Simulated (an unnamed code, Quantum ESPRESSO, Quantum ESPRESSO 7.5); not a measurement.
# 1T-SbSeI, 1 layer: biaxial strain by an ASE script

Wanted: deformation of the bands of 1T-SbSeI, 1 layer, driven from Python.

Calculated with Quantum ESPRESSO 7.5; plane-wave DFT, PBE, GBRV ultrasoft pseudopotentials (geometry by the unnamed code with PAW datasets; geometry under PBE).

Most raw output is cut from this account.

### 1. The structure

The cell holds 3 atoms: 1 I, 1 Sb and 1 Se. Cell: a = 4.201 Å, b = 4.201 Å, c = 18.000 Å, α = 90.0°, β = 90.0°, γ = 120.0°. It derives from SbSeI. Vacuum lies along c.

This sheet is a model structure: its symmetry is held, and its stability is not tested here.

### 2. Geometry from the unnamed code

A relaxation in the unnamed code fixes the structure of this slab for the runs on it.

File input.yaml:

```yaml
crystal:
  lattice:
    - [4.20075, 0.0, 0.0]
    - [-2.100375, 3.6379562149, 0.0]
    - [0.0, 0.0, 17.999515353]
  atoms:
    - { symbol: I, position: [0.6666666667, 0.3333333333, 0.4166778856] }
    - { symbol: Sb, position: [0.0, 0.0, 0.5125004046] }
    - { symbol: Se, position: [0.3333333333, 0.6666666667, 0.5833221144] }
kpoints:
  mp_grid: { grid: [6, 6, 1] }
hamiltonian:
  xc: pbe
scf:
  occupations: { method: fermi_dirac, width: 0.05 }
  convergence: { dr2_threshold: 1.0e-08 }
efield:
  axis: 3
  dipole_correction: true
  ramp_position: 0.97
  ramp_width: 0.04
relax:
  f_tol: 0.01
  cell: { fix: [c, alpha, beta] }
output:
  write_potential: true
  write_density: true
  volumetric_format: npy
```

The run is started by

```console
$ dft run input.yaml --threads 4 --pin off --max-ram 8192MiB --backend cpu --events-out ev --progress --plain --runs-dir out
```

Elapsed: 9 s, on 4 threads of Arm Neoverse V1, shared host; peak memory 0.59 GiB.

Step by step:

```tsv
step	energy less that of the first step (eV)	largest force component (eV/Å)	pressure (GPa)	volume (Å³)
1	0.0000	2.0224	2.33	275.07
2	-0.4105	0.5204	0.45	278.77
3	-0.4581	0.1224	-0.01	272.66
4	-0.4595	0.0268	-0.02	271.48
5	-0.4596	0.0022	-0.01	271.17
6*	-0.4594	0.0021	-0.01	271.17
```

Relaxation steps marked * repeat the geometry before them on a plane-wave basis chosen anew for their cell, so energy and pressure can jump there.

Forces are held to the 6 operations that the run works with; a distortion that breaks them can't arise in this run.

```tsv
cell as run	before	after	change
a (Å)	4.201	4.171	-0.7 %
b (Å)	4.201	4.171	-0.7 %
```

The atoms that moved most (Å, along periodic axes as changes of fractional coordinates times the final cell, across vacuum about the mean position):

```tsv
atom	dx	dy	dz	length
I1	0.000	0.000	-0.321	0.321
Se3	0.000	0.000	0.258	0.258
Sb2	0.000	0.000	0.063	0.063
```

Final coordinates:

```cif
data_structure
_symmetry_space_group_name_H-M 'P 1'
_symmetry_Int_Tables_number 1
_cell_length_a 4.1708
_cell_length_b 4.1708
_cell_length_c 17.9995
_cell_angle_alpha 90.000
_cell_angle_beta 90.000
_cell_angle_gamma 120.000
_cell_volume 271.17
loop_
_atom_site_label
_atom_site_type_symbol
_atom_site_fract_x
_atom_site_fract_y
_atom_site_fract_z
_atom_site_occupancy
I1 I 0.66667 0.33333 0.39885 1
Sb2 Sb 0.00000 0.00000 0.51601 1
Se3 Se 0.33333 0.66667 0.59764 1
```

This step gave:

| Quantity | Value |
| --- | --- |
| free energy | -19467.3871 eV |
| Fermi energy | -0.4453 eV |
| gap by band count | 1.321 eV |
| symmetry operations | 6 |
| dipole along the normal | -0.002326 e·Å |
| vacuum level at the upper face over a Fermi level inside the gap | 5.026 eV |
| vacuum level at the lower face over a Fermi level inside the gap | 4.998 eV |

### 3. Running the series

Under ESM bc1 levels count from the vacuum, or from the mean of the two vacuum levels where the sheet has a dipole, so band edges at unlike strains can be compared.

Level of this step: plane-wave DFT, PBE, GBRV ultrasoft pseudopotentials (Quantum ESPRESSO 7.5).

File run.py:

```python
import json
import numpy as np
from ase import Atoms
from ase.calculators.espresso import Espresso, EspressoProfile

profile = EspressoProfile(command='mpirun -n 4 pw.x -nk 4', pseudo_dir='../pseudo')
pseudopotentials = {'I': 'i_pbe_v1.uspp.F.UPF', 'Sb': 'sb_pbe_v1.4.uspp.F.UPF', 'Se': 'se_pbe_v1.uspp.F.UPF'}
system = {'ecutwfc': 40, 'ecutrho': 200, 'occupations': 'smearing', 'smearing': 'fd', 'degauss': 0.002}


def calculator(name, kpts, **extra):
    data = dict(control=dict(tprnfor=True, verbosity='high', disk_io='none'),
                system=system | extra,
                electrons=dict(conv_thr=1e-09, mixing_beta=0.4, mixing_mode='plain',
                               electron_maxstep=100))
    return Espresso(profile=profile, directory=name, pseudopotentials=pseudopotentials, kpts=kpts, input_data=data)


def centre(atoms):
    z = atoms.positions[:, 2]
    atoms.positions[:, 2] -= (z.max() + z.min()) / 2  # ESM wants the slab about z = 0
    return atoms

sheet = Atoms(
    ['I', 'Sb', 'Se'],
    scaled_positions=[
        [0.6666666667, 0.3333333333, 0.3988499749],
        [0.0000000000, 0.0000000000, 0.5160074828],
        [0.3333333333, 0.6666666667, 0.5976429470]],
    cell=[
        [4.170845200216, 0.000000000000, 0.000000000000],
        [-2.085422600108, 3.612057898639, 0.000000000000],
        [0.000000000000, 0.000000000000, 17.999515353000]],
    pbc=True)

rows = []
for strain in [-0.03, -0.015, 0.0, 0.015, 0.03]:
    atoms = sheet.copy()
    atoms.set_cell(sheet.cell.array * [[1 + strain], [1 + strain], [1]], scale_atoms=True)
    atoms = centre(atoms)
    atoms.calc = calculator(f's{strain:+.3f}', (12, 12, 1), assume_isolated='esm', esm_bc='bc1', nbnd=18)
    energy = atoms.get_potential_energy()
    levels = np.array([atoms.calc.get_eigenvalues(kpt=i) for i in range(len(atoms.calc.get_ibz_k_points()))])
    top, bottom = levels[:, 13].max(), levels[:, 14].min()
    direct = (levels[:, 14] - levels[:, 13]).min()
    rows.append([strain, energy, top, bottom, direct])
    print(f'strain {strain:+.3f}: E = {energy:.5f} eV, valence top {top:.3f}, conduction bottom {bottom:.3f}, '
          f'gap {bottom - top:.3f}, least direct gap {direct:.3f} eV')

x, energy, top, bottom, direct = np.array(rows).T
area = np.linalg.norm(np.cross(*sheet.cell[:2]))
stiffness = np.polyfit(x, energy, 2)[0] / area * 16.0218  # C11 + C12, heights clamped
print(f'valence and conduction edges move by {np.polyfit(x, top, 1)[0]:.2f} and {np.polyfit(x, bottom, 1)[0]:.2f} eV per unit biaxial strain')
print(f'C11 + C12 with clamped heights: {stiffness:.1f} N/m')
json.dump(dict(rows=rows, stiffness=stiffness), open('result.json', 'w'))
```

The run is started by

```console
$ OMP_NUM_THREADS=1 python run.py
```

Numbers from this step:

```
biaxial stiffness : 66.53 N/m
```

Band edge from the vacuum level against biaxial strain:

```tsv
biaxial strain (%)	valence top (eV)	conduction bottom (eV)
-3.00	-5.45	-4.10
-1.50	-5.59	-4.26
0.00	-5.72	-4.41
1.50	-5.83	-4.56
3.00	-5.93	-4.69
```

Table of gap by biaxial strain:

```tsv
biaxial strain (%)	on the mesh (eV)	least direct (eV)
-3.00	1.35	1.69
-1.50	1.33	1.67
0.00	1.30	1.66
1.50	1.28	1.64
3.00	1.24	1.61
```

Table of energy over the lowest by biaxial strain:

```tsv
biaxial strain (%)	energy over the lowest (meV)
-3.00	60.1
-1.50	14.3
0.00	0
1.50	13.7
3.00	52.4
```

### 4. Running the series: vdW-DF-cx, GBRV ultrasoft

Level of this step: plane-wave DFT, vdW-DF-cx, GBRV ultrasoft pseudopotentials made under PBE (Quantum ESPRESSO 7.5). input_dft overrides the functional of the files.

run.py is the input of step 3 with these lines changed:

```diff
@@ -7,3 +7,3 @@
 pseudopotentials = {'I': 'i_pbe_v1.uspp.F.UPF', 'Sb': 'sb_pbe_v1.4.uspp.F.UPF', 'Se': 'se_pbe_v1.uspp.F.UPF'}
-system = {'ecutwfc': 40, 'ecutrho': 200, 'occupations': 'smearing', 'smearing': 'fd', 'degauss': 0.002}
+system = {'ecutwfc': 40, 'ecutrho': 200, 'input_dft': 'vdw-df-cx', 'occupations': 'smearing', 'smearing': 'fd', 'degauss': 0.002}
```

The run is started by

```console
$ OMP_NUM_THREADS=1 python run.py
```

Numbers from this step:

| Item | Value |
| --- | --- |
| biaxial stiffness | 62.99 N/m |

The band edge from the vacuum level by biaxial strain:

```tsv
biaxial strain (%)	valence top (eV)	conduction bottom (eV)
-3.00	-5.59	-4.24
-1.50	-5.72	-4.40
0.00	-5.84	-4.54
1.50	-5.95	-4.68
3.00	-6.05	-4.81
```

Table of gap by biaxial strain:

```tsv
biaxial strain (%)	on the mesh (eV)	least direct (eV)
-3.00	1.35	1.67
-1.50	1.32	1.66
0.00	1.30	1.65
1.50	1.27	1.62
3.00	1.24	1.60
```

Table of energy over the lowest by biaxial strain:

```tsv
biaxial strain (%)	energy over the lowest (meV)
-3.00	12.6
-1.50	0
0.00	17.4
1.50	60.9
3.00	128
```

### 5. A check by hand

Under equal strain ε in the plane, E = A (C11 + C12) ε². From the points at ±1.5 %: d²E/dε² = (14.31 + 13.73 − 2 × 0.00) meV / 0.015² = 125 eV, and 125/(2 × 15.065 Å²) × 16.02 = 66 N/m.

### 6. Results

```yaml
c11_c12_heights_clamped_pbe_gbrv_ultrasoft: 67 N/m
gap_on_the_mesh_at_zero_strain_pbe_gbrv_ultrasoft: 1.30 eV
valence_top_below_the_vacuum_at_zero_strain_pbe_gbrv_ultrasoft: 5.72 eV
shift_of_the_valence_top_per_unit_biaxial_strain_pbe_gbrv_ultrasoft: -8.1 eV
shift_of_the_conduction_bottom_per_unit_biaxial_strain_pbe_gbrv_ultrasoft: -9.9 eV
c11_c12_heights_clamped_vdw_df_cx_gbrv_ultrasoft_made_under_pbe: 63 N/m
gap_on_the_mesh_at_zero_strain_vdw_df_cx_gbrv_ultrasoft_made_under_pbe: 1.30 eV
valence_top_below_the_vacuum_at_zero_strain_vdw_df_cx_gbrv_ultrasoft_made_under_pbe: 5.84 eV
shift_of_the_valence_top_per_unit_biaxial_strain_vdw_df_cx_gbrv_ultrasoft_made_under_pbe: -7.8 eV
shift_of_the_conduction_bottom_per_unit_biaxial_strain_vdw_df_cx_gbrv_ultrasoft_made_under_pbe: -9.6 eV
```

What this shows: The sheet's biaxial stiffness comes to 67 N/m and its gap at zero strain to 1.30 eV (PBE, GBRV ultrasoft). From −3 % to +3 % the gap on the mesh goes from 1.35 to 1.24 eV; it is indirect at every strain. Heights are clamped under strain, which makes a sheet with several atomic planes too stiff. Zero strain is the PBE cell; under vdW-DF-cx the energy is lowest near -1.6 %, so its stiffness is taken away from its own minimum. Semilocal gaps are too small. Spin-orbit coupling is left out; depending on the atoms that carry the levels of interest, it can split and shift them by tens to hundreds of meV.

[Logs are printed without paths, hosts, clocks, repeated set-up lines and the standing remarks that a program may print on its own settings, such as how far it seeks lower states.]

[Hosts, paths, dates, database ids (printed as entryN), source tags and the programs' standing remarks are cut or masked in the printed files.]

[Maps of the electrostatic potential energy from the unnamed code leave out the sawtooth potential of an applied field or a dipole correction, so their vacuum need not be flat; planar profiles and work functions include it.]
